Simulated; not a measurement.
# Sr chain started as a dimerised line: one chain at several levels of theory, part 2 of 3

How many channels does the Sr chain started as a dimerised line carry, and how sure is the answer?

DFT PBE, plane waves, PAW; relaxation of a chain's period (the session's first sound run).

So far. Step 2 (Relaxing the period, level PBE, cutoff 420 eV): The cell's length comes to 8.998 Å with no moment. The two atoms stand evenly on a line, so the true period is half of it. That is +21 % against the start, more than a small adjustment.

In doubt: too few empty bands were carried (step 4), so the values of those runs are not to be relied on.

## 3. The wire at its relaxed period, level PBE, k-mesh 1×1×9

This step: DFT PBE, plane waves, PAW; channels and complex bands of a perfect chain.

At the relaxed period the Bloch states of the perfect chain are found at each energy: those that move forward count the open channels, and those that decay describe how a disturbance dies away inside the wire itself. An energy step of 0.035 eV is under the 0.039 eV that the program asks for its thermal average at 300 K.

Contents of input.yaml:

```yaml
crystal:
  lattice:
    - [12.0, 0.0, 0.0]
    - [0.0, 12.0, 0.0]
    - [0.0, 0.0, 8.997874001]
  atoms:
    - { symbol: Sr, position: [0.5, 0.5, 0.974978257] }
    - { symbol: Sr, position: [0.5, 0.5, 0.475021743] }
kpoints:
  mp_grid: { grid: [1, 1, 9] }
  band_path: { path: ["Γ", Z], npoints: 60 }
scf:
  occupations: { method: fermi_dirac, width: 0.05 }
hamiltonian:
  xc: pbe
output:
  transmission:
    e_range: [-2, 2]
    de: 0.035
    kmesh: [1, 1]
    reduced_basis: true
    leads: [[0, 0]]
  dos: { projected: true, e_range: [-6, 4] }
  write_potential: true
  write_density: true
  volumetric_format: npy
  elf: true
```

Command:

```
$ dft run input.yaml --threads 8 --pin off --max-ram 16384MiB --backend cpu --events-out ev --progress --plain --runs-dir out
```

Numbers of over 12 decimals in the logs are rounded to 6 here.

What it wrote:

```text
[...]
Crystal: 2 atoms, lattice volume = 1295.694 Å³
Basis set: ecut = 420 eV, 25287 PW (Γ)
Bands: 14, of which v1, the nominal top of the filled ones, is band 10 counted from 1 (9 counted from 0)
Symmetry: 16 space group operations
[...]
k-points: 5 of 9
[...]
SCF iter   1: F=—  HF=-7085.707424 eV  |F-HF|=—  |Δ(HF+E_count)|=         —  Δρ=3.51e-4  dr2=1.53e-3  ethr=1.77e-3  ⟨swp⟩=10.2  Hψ=605  notcnv=0
[...]
SCF iter   6: F=-7085.710905 eV  HF=-7085.710905 eV  |F-HF|=1.38e-8  |Δ(HF+E_count)|=   2.67e-7  Δρ=5.70e-7  dr2=1.46e-8  ethr=5.00e-10  ⟨swp⟩=4.8  Hψ=287  notcnv=0
SCF 1 converged in 6 iterations: F = -7085.710905 eV  dr2 = 1.46e-8
[...]
NSCF: frozen V_eff on 61 k-points
transmission: 12 of 72 steps passed
transmission: 24 of 72 steps passed
[...]
transmission: 72 of 72 steps passed
WARN: The output density's exchange-correlation potential varies sharply where the density is thin. Do not read a vacuum level from v_tot or v_xc, or from such a field of the output density. On a cell that repeats whose density bears no net charge and no dipole along the vacuum's axis use v_es (v_loc + v_h of the components); under efield.dipole_correction with no amplitude use v_es + v_field, which holds any externa [...]
Second SCF, for the conductance: iteration 1, dr2 2.541e-7 eV
Second SCF, for the conductance: iteration 2, dr2 5.679e-8 eV
Second SCF, for the conductance: iteration 3, dr2 2.390e-9 eV
transmission: 12 of 72 steps passed
transmission: 24 of 72 steps passed
[...]
transmission: 72 of 72 steps passed
SCF converged after 6 iterations
Free energy (F): -7085.710905 eV
[...]
Internal energy: -7085.707278 eV  (E = F + TS)
E sigma→0 (E₀):  -7085.709091 eV
Entropy (-TS):   -0.003627 eV (-1.814 meV/atom)
Fermi energy:    -1.439186 eV
[...]
--- Band table (eV; the first three rows and the last of 5) ---
  k-point 0: bands = [... 6 lower, -21.7186, -21.6653, -3.5552, -1.6092, -1.2615, -1.0246, -1.0246, -0.9913]
  k-point 1: bands = [... 6 lower, -21.7170, -21.6669, -3.5232, -1.8332, -1.0645, -1.0186, -1.0186, -0.9872]
  k-point 2: bands = [... 6 lower, -21.7124, -21.6716, -3.4281, -2.1699, -1.0025, -1.0025, -0.9768, -0.9768]
  k-point 4: bands = [... 6 lower, -21.6967, -21.6874, -3.0616, -2.8011, -0.9662, -0.9662, -0.9603, -0.9603]
--- Transmission ---
  basis      : 1265 plane waves across, 12 finite elements along
  points     : 1, standing for a mesh of 1 x 1
  filling    : by a second SCF (3 iterations) under fermi_dirac of width 0.025852 eV on a mesh of 1 x 1 x 25, whose Fermi level is -1.436057 eV
  energies   : 115 from -2.000000 to 1.990000 eV about the Fermi level, 0.035000 eV apart; the leads are filled to 0.000000 eV, and channels, transmission and decay are at -0.005000 eV
  crystal 0  : Sr2, at the sites [0, 0], period 8.9979 Å: whole cells are its period
    offset         : up to 0.0000 Å between an atom of the period and one for which it stands
    filled         : 0.1 meV over the level at which it is neutral
    channels       : 0.000000e0 a spin
    conductance    : 1.2883e11 S/m² at 300 K; may be off by some 0.4 % by where its bands' edges are placed, 0.0 % from the distance to neutral
    slowest decay  : 0.0385 /Å at (0.0000, 0.0000)
```

Elapsed: 3.1 min, on 8 threads of Arm Neoverse V2, shared host; peak memory 1.9 GiB; 18 min of CPU time.

Reading the cycles: dr2 is the Hartree energy of the density residual (eV), the measure of convergence; HF is the Harris–Foulkes estimate of the energy, which meets the free energy F at convergence.

Numbers from this step:

```
energy at zero smearing                                         : -7085.7091 eV
channels at the energy nearest the Fermi level, one spin        : 0
conductance of the lead as this run defines it                  : 0.002394 G₀
slowest decay in the lead at the energy nearest the Fermi level : 0.0385 Å⁻¹
band gap                                                        : 0.3477 eV
```

The open channels of the lead, one spin by energy, zero at the Fermi level:

```csv
energy (eV),"open channels of the lead, one spin"
-2.000,1
-1.790,1
-1.615,1
-1.405,1
-1.195,1
-0.985,1
-0.810,1
-0.600,1
-0.390,1
-0.215,1
-0.005,0
0.205,1
0.415,3
0.590,2
0.800,0
1.010,2
1.185,2
1.395,0
```

The slowest values at each energy, most degenerate partners merged, listed up to 1.5 1/Å. Im kz of the slowest decaying states against energy, zero at the Fermi level:

```csv
energy (eV),decay 1 (Å⁻¹),decay 2 (Å⁻¹),decay 3 (Å⁻¹),decay 4 (Å⁻¹)
-2.0000,0.782,0.839,0.933,0.953
-1.7550,0.744,0.807,0.895,0.916
-1.5100,0.704,0.772,0.854,0.878
-1.2650,0.662,0.735,0.811,0.837
-0.9850,0.611,0.689,0.757,0.786
-0.7400,0.563,0.643,0.706,0.739
-0.4950,0.509,0.591,0.648,0.686
-0.2500,0.448,0.530,0.582,0.628
-0.0050,0.0385,0.375,0.451,0.501
0.2400,0.277,0.327,0.382,0.482
0.4850,0.0765,0.0950,0.378,0.407
0.7650,0.169,0.218,0.315,0.581
1.0100,0.147,0.332,0.518,0.690
1.2550,0.191,0.318,0.443,0.633
1.5000,0.212,0.216,0.218,0.279
1.7450,0.202,0.209,0.223,0.311
```

The electronic bands at the labelled points (eV, zero at the Fermi level):

```csv
point,band 9,band 10,band 11,band 12,band 13,band 14
Γ,-2.12,-0.17,0.18,0.41,0.41,0.45
halfway,-1.96,-0.81,0.44,0.44,0.47,0.47
Z,-1.50,-1.50,0.48,0.48,0.48,0.48
```

The electronic bands as a text plot (rows in eV):

```
    0.4 |++++++++++++++++++++++++++++++++++++++++++++++++++++++++
    0.3 |       ++++++
    0.2 |+++++++
    0.1 |
    0.0 |
   -0.1 |
   -0.2 |********
   -0.3 |        ****
   -0.4 |            ****
   -0.5 |                ****
   -0.7 |                    ****
   -0.8 |                        ****
   -0.9 |                            ****
   -1.0 |                                ****
   -1.1 |                                    *****
   -1.2 |                                         ****
   -1.3 |                                             *****
   -1.4 |                                                  *****
   -1.5 |                                                    ****
   -1.6 |                                              ******
   -1.7 |                                        ******
   -1.8 |                                ********
   -2.0 |                       *********
   -2.1 |***********************
         Γ                                                      Z
```

Valence density in the ca plane at fractional y = 0.500, with atoms of Sr within 0.2 Å of it. It is the smooth field of the valence electrons, not physical close to the nuclei.

Ten steps, logarithmic in the rise over the least value, from '_' (0.0 e/Å³) to '@' (2.5 e/Å³), each cell a mean:
```
__________________________________________________
__________________________________________________
__________________________________________________
__________________________________________________
__________________________________________________
__________________________________________________
__________________________________________________
..____________________......__________________....
::....................::::....................::::
++--::::........::::==++++==--::..........::--==++
@@##++--::::::::--++%%@@@@%%**--::::::::::==**%%@@
@@@@**--::::::::==##@@@@@@@@%%==::::::::--++%%@@@@
@@%%**--::::::::--**@@@@@@@@##==::::::::--++%%@@@@
##**==::::::::::::==**%%%%##++--::::::::::--++##%%
--::::............::::------::..............::----
..........____......................__............
__________________________________________________
__________________________________________________
__________________________________________________
__________________________________________________
__________________________________________________
__________________________________________________
__________________________________________________
__________________________________________________
```
Columns run along c (9.0 Å), rows up along a (12.0 Å). Atoms in or near the plane, at fractional coordinates: Sr at (0.97, 0.50), Sr at (0.48, 0.50).

ELF in the ca plane at fractional y = 0.500, with atoms of Sr within 0.2 Å of it. It is the smooth field of the valence electrons, not physical close to the nuclei.

Values, 13 rows by 16 columns, each cell a mean:
```
0.01 0.00 0.00 0.00 0.00 0.00 0.00 0.01 0.01 0.00 0.00 0.00 0.00 0.00 0.00 0.01
0.04 0.02 0.01 0.00 0.00 0.01 0.03 0.05 0.05 0.02 0.01 0.00 0.00 0.01 0.03 0.05
0.32 0.16 0.05 0.02 0.03 0.09 0.23 0.37 0.32 0.16 0.05 0.02 0.03 0.09 0.23 0.37
0.68 0.51 0.30 0.19 0.22 0.39 0.61 0.71 0.68 0.52 0.30 0.19 0.22 0.39 0.60 0.71
0.24 0.34 0.53 0.62 0.61 0.44 0.28 0.24 0.25 0.33 0.54 0.62 0.60 0.44 0.28 0.24
0.66 0.30 0.30 0.81 0.63 0.17 0.50 0.69 0.65 0.30 0.29 0.81 0.62 0.18 0.49 0.70
0.67 0.61 0.22 0.78 0.54 0.25 0.81 0.42 0.66 0.62 0.20 0.80 0.53 0.26 0.80 0.42
0.51 0.21 0.35 0.80 0.66 0.18 0.35 0.57 0.51 0.21 0.35 0.81 0.65 0.19 0.35 0.57
0.36 0.44 0.53 0.53 0.54 0.50 0.39 0.35 0.36 0.44 0.53 0.53 0.54 0.50 0.40 0.35
0.65 0.44 0.22 0.13 0.15 0.31 0.55 0.70 0.65 0.45 0.22 0.13 0.16 0.31 0.55 0.70
0.23 0.10 0.03 0.01 0.02 0.05 0.16 0.26 0.23 0.10 0.03 0.01 0.02 0.05 0.16 0.27
0.03 0.01 0.00 0.00 0.00 0.01 0.02 0.03 0.03 0.01 0.00 0.00 0.00 0.01 0.02 0.03
0.00 0.00 0.00 0.00 0.00 0.00 0.00 0.00 0.00 0.00 0.00 0.00 0.00 0.00 0.00 0.00
```
Columns run along c (9.0 Å), rows up along a (12.0 Å). Atoms in or near the plane, at fractional coordinates: Sr at (0.97, 0.50), Sr at (0.48, 0.50).

Electrostatic potential energy in the ca plane at fractional y = 0.500, with atoms of Sr within 0.2 Å of it. With pseudopotentials it is smooth inside the atoms' cores, unlike the true potential.

Ten even steps from '_' (-54 eV) to '@' (1 eV), each cell a mean:
```
@@@@@@@@@@@@@@@@@@@@@@@@@@@@@@@@@@@@@@@@@@@@@@@@@@
@@@@@@@@@@@@@@@@@@@@@@@@@@@@@@@@@@@@@@@@@@@@@@@@@@
@@@@@@@@@@@@@@@@@@@@@@@@@@@@@@@@@@@@@@@@@@@@@@@@@@
@@@@@@@@@@@@@@@@@@@@@@@@@@@@@@@@@@@@@@@@@@@@@@@@@@
@@@@@@@@@@@@@@@@@@@@@@@@@@@@@@@@@@@@@@@@@@@@@@@@@@
@@@@@@@@@@@@@@@@@@@@@@@@@@@@@@@@@@@@@@@@@@@@@@@@@@
@@@@@@@@@@@@@@@@@@@@@@@@@@@@@@@@@@@@@@@@@@@@@@@@@@
@@@@@@@@@@@@@@@@@@@@@@@@@@@@@@@@@@@@@@@@@@@@@@@@@@
@@@@@@@@@@@@@@@@@@@@@@@@@@@@@@@@@@@@@@@@@@@@@@@@@@
##%%@@@@@@@@@@@@@@%%%%####%%%%@@@@@@@@@@@@@@%%####
::++##@@@@@@@@@@%%##==....--**%%@@@@@@@@@@%%**::..
__..**%%@@@@@@@@%%**________==%%@@@@@@@@@@##--____
__::##%%@@@@@@@@%%**..______++%%@@@@@@@@@@##==____
==**%%@@@@@@@@@@@@%%**====++##%%@@@@@@@@@@%%##++==
%%%%@@@@@@@@@@@@@@@@%%%%%%%%@@@@@@@@@@@@@@@@@@%%%%
@@@@@@@@@@@@@@@@@@@@@@@@@@@@@@@@@@@@@@@@@@@@@@@@@@
@@@@@@@@@@@@@@@@@@@@@@@@@@@@@@@@@@@@@@@@@@@@@@@@@@
@@@@@@@@@@@@@@@@@@@@@@@@@@@@@@@@@@@@@@@@@@@@@@@@@@
@@@@@@@@@@@@@@@@@@@@@@@@@@@@@@@@@@@@@@@@@@@@@@@@@@
@@@@@@@@@@@@@@@@@@@@@@@@@@@@@@@@@@@@@@@@@@@@@@@@@@
@@@@@@@@@@@@@@@@@@@@@@@@@@@@@@@@@@@@@@@@@@@@@@@@@@
@@@@@@@@@@@@@@@@@@@@@@@@@@@@@@@@@@@@@@@@@@@@@@@@@@
@@@@@@@@@@@@@@@@@@@@@@@@@@@@@@@@@@@@@@@@@@@@@@@@@@
@@@@@@@@@@@@@@@@@@@@@@@@@@@@@@@@@@@@@@@@@@@@@@@@@@
```
Columns run along c (9.0 Å; values clipped at the 3rd and 97th percentile), rows up along a (12.0 Å). Atoms in or near the plane, at fractional coordinates: Sr at (0.97, 0.50), Sr at (0.48, 0.50).

By hand: the program gives 1.2883 × 10^11 S/m² over the cell's cross-section of 144.00 Å² = 1.440 × 10^-18 m², so one cell conducts 1.855 × 10^-7 S. Divided by G0 = 2e²/h = 7.748 × 10^-5 S this is 0.00239 G0, a resistance of 5390 kΩ.

At the computed energy nearest the Fermi level there are 0 channels a spin, and the thermal average gives 0.00239 G₀; the gap is 0.35 eV.

## 4. Relaxing the period

This step: DFT PBEsol, plane waves, PAW; relaxation of a chain's period.

The relaxation is repeated under another functional. PBEsol weakens PBE's gradient terms and usually lands between LDA and PBE.

Contents of input.yaml:

```yaml
crystal:
  lattice:
    - [12.0, 0.0, 0.0]
    - [0.0, 12.0, 0.0]
    - [0.0, 0.0, 7.41]
  atoms:
    - { symbol: Sr, position: [0.5, 0.5, 0.0], spin: 0.5 }
    - { symbol: Sr, position: [0.5, 0.5, 0.45], spin: 0.5 }
magnetization:
  spin_polarized: true
kpoints:
  mp_grid: { grid: [1, 1, 11] }
scf:
  occupations: { method: fermi_dirac, width: 0.05 }
hamiltonian:
  xc: pbesol
relax:
  cell: { fix: [a, b, alpha, beta, gamma] }
  max_steps: 60
```

What it wrote:

```text
[...]
Crystal: 2 atoms, lattice volume = 1067.040 Å³
Basis set: ecut = 420 eV, 20841 PW (Γ), exchange–correlation on 162×162×100 points (8 copies of the dense FFT grid, shifted against one another)
Bands: 15, of which v1, the nominal top of the filled ones, is band 10 counted from 1 (9 counted from 0)
Symmetry: 16 space group operations
[...]
k-point 5 ↓: bands = [... 6 lower, -21.6709, -21.6623, -3.0668, -2.8476, -0.9928, -0.9928, -0.9824, -0.9824, ... 1 higher]
--- Relaxed structure (6 steps of the walk, 6 accepted, 1 SCFs on fresh bases) ---
[...]
cell:  # Å, volume = 1282.5624 Å³
    - [12.0, 0.0, 0.0]
    - [0.0, 12.0, 0.0]
    - [0.0, 0.0, 8.906683]
  atoms:
    - { symbol: Sr, position: [0.5, 0.5, -0.024616] }
    - { symbol: Sr, position: [0.5, 0.5, 0.474616] }
[key lines of the parts left out:]
SCF converged after 6 iterations
Magnetization: 0.0000 μB (10.0000 up, 10.0000 down)
Free energy (F): -6981.375021 eV
Fermi energy:    -1.435034 eV
P = ⅓ Tr σ = -0.0053 GPa (-0.053 kbar)
```

Elapsed: 21 s, on 8 threads; peak memory 1.5 GiB.

The steps of the relaxation:

```csv
step,energy less that of the first step (eV),largest force component (eV/Å),pressure (GPa),volume (Å³)
1,0.0000,0.8728,0.18,1067.04
2,-0.1185,0.5497,0.16,1081.03
3,-0.3122,0.0841,0.11,1133.68
4,-0.4199,0.0258,0.08,1187.03
5,-0.4775,0.0039,0.03,1240.38
6,-0.4891,0.0072,-0.01,1282.56
7*,-0.4900,0.0071,-0.01,1282.56
```

Relaxation steps marked * repeat the geometry before them on a plane-wave basis chosen anew for their cell, so energy and pressure can jump there.

The run keeps the 16 symmetry operations that it works with, so distortions that break them were not tested.

```csv
cell as run,before,after,change
c (Å),7.410,8.907,+20.2 %
```

The atoms that moved most (Å, along periodic axes as changes of fractional coordinates times the final cell, across vacuum about the mean position):

```csv
atom,dx,dy,dz,length
Sr1,0.000,0.000,-0.219,0.219
Sr2,0.000,0.000,0.219,0.219
```

The relaxed structure:

```xyz
2
Lattice="12.0000 0.0000 0.0000 0.0000 12.0000 0.0000 0.0000 0.0000 8.9067" Properties=species:S:1:pos:R:3
Sr    6.0000    6.0000   -0.2192
Sr    6.0000    6.0000    4.2273
```

The cell's length comes to 8.907 Å, -1.0 % against the first run, with no moment. The two atoms stand evenly on a line, so the true period is half of it. That is +20 % against the start, more than a small adjustment.

The cell grew by 20.2 % in its periodic edges. From the first step to the last the energy fell by 0.490 eV, across changes of basis, and the largest move was 0.22 Å (Sr1 and 1 other atom alike).

## 5. Bands of the perfect wire, level PBEsol, k-mesh 1×1×9

This step: DFT PBEsol, plane waves, PAW; channels and complex bands of a perfect chain.

The channels are counted again under PBEsol, at the period that it gave.

Contents of input.yaml:

```yaml
crystal:
  lattice:
    - [12.0, 0.0, 0.0]
    - [0.0, 12.0, 0.0]
    - [0.0, 0.0, 8.9066834934]
  atoms:
    - { symbol: Sr, position: [0.5, 0.5, 0.975384447] }
    - { symbol: Sr, position: [0.5, 0.5, 0.474615553] }
kpoints:
  mp_grid: { grid: [1, 1, 9] }
  band_path: { path: ["Γ", Z], npoints: 60 }
scf:
  occupations: { method: fermi_dirac, width: 0.05 }
hamiltonian:
  xc: pbesol
output:
  transmission:
    e_range: [-2, 2]
    de: 0.035
    kmesh: [1, 1]
    reduced_basis: true
    leads: [[0, 0]]
  dos: { projected: true, e_range: [-6, 4] }
```

What it wrote:

```text
[...]
Crystal: 2 atoms, lattice volume = 1282.562 Å³
Basis set: ecut = 420 eV, 24941 PW (Γ)
Bands: 14, of which v1, the nominal top of the filled ones, is band 10 counted from 1 (9 counted from 0)
Symmetry: 16 space group operations
[...]
k-points: 5 of 9
[...]
k-point 4: bands = [... 6 lower, -21.6713, -21.6608, -3.0894, -2.8216, -0.9940, -0.9940, -0.9821, -0.9821]
--- Transmission ---
  basis      : 1265 plane waves across, 11 finite elements along
  points     : 1, standing for a mesh of 1 x 1
[...]
crystal 0  : Sr2, at the sites [0, 0], period 8.9067 Å: whole cells are its period
[...]
filled         : 0.1 meV over the level at which it is neutral
    channels       : 0.000000e0 a spin
[...]
slowest decay  : 0.0376 /Å at (0.0000, 0.0000)
[key lines of the parts left out:]
SCF converged after 6 iterations
Free energy (F): -6981.374614 eV
Fermi energy:    -1.433529 eV
```

Elapsed: 3.1 min, on 8 threads; peak memory 1.8 GiB.

The open channels of the lead, one spin by energy, zero at the Fermi level:

energy (eV), open channels of the lead, one spin and a bar:
```
   -2.000       1.00 ##########
   -1.790       1.00 ##########
   -1.615       1.00 ##########
   -1.405       1.00 ##########
   -1.195       1.00 ##########
   -0.985       1.00 ##########
   -0.810       1.00 ##########
   -0.600       1.00 ##########
   -0.390       1.00 ##########
   -0.215       1.00 ##########
   -0.005       0.00 
    0.205       1.00 ##########
    0.415       3.00 ##############################
    0.590       2.00 ####################
    0.800       0.00 
    1.010       2.00 ####################
    1.185       2.00 ####################
    1.395       0.00
```

At the computed energy nearest the Fermi level there are 0 channels a spin, and the thermal average gives 0.00271 G₀; the gap is 0.34 eV.

For the conductance of the lead as this run defines it, step 3 gave 0.00239 G₀; this run, with PBEsol and another cell, gives 0.00271 G₀ (+13 %).

(Part 2 of 3 ends here.)

[Logs are printed without paths, hosts, clocks, repeated set-up lines and the standing remarks that a program may print on its own settings, such as how far it seeks lower states.]

[Hosts, paths, dates, database ids (printed as entryN), source tags and the programs' standing remarks are cut or masked in the printed files.]
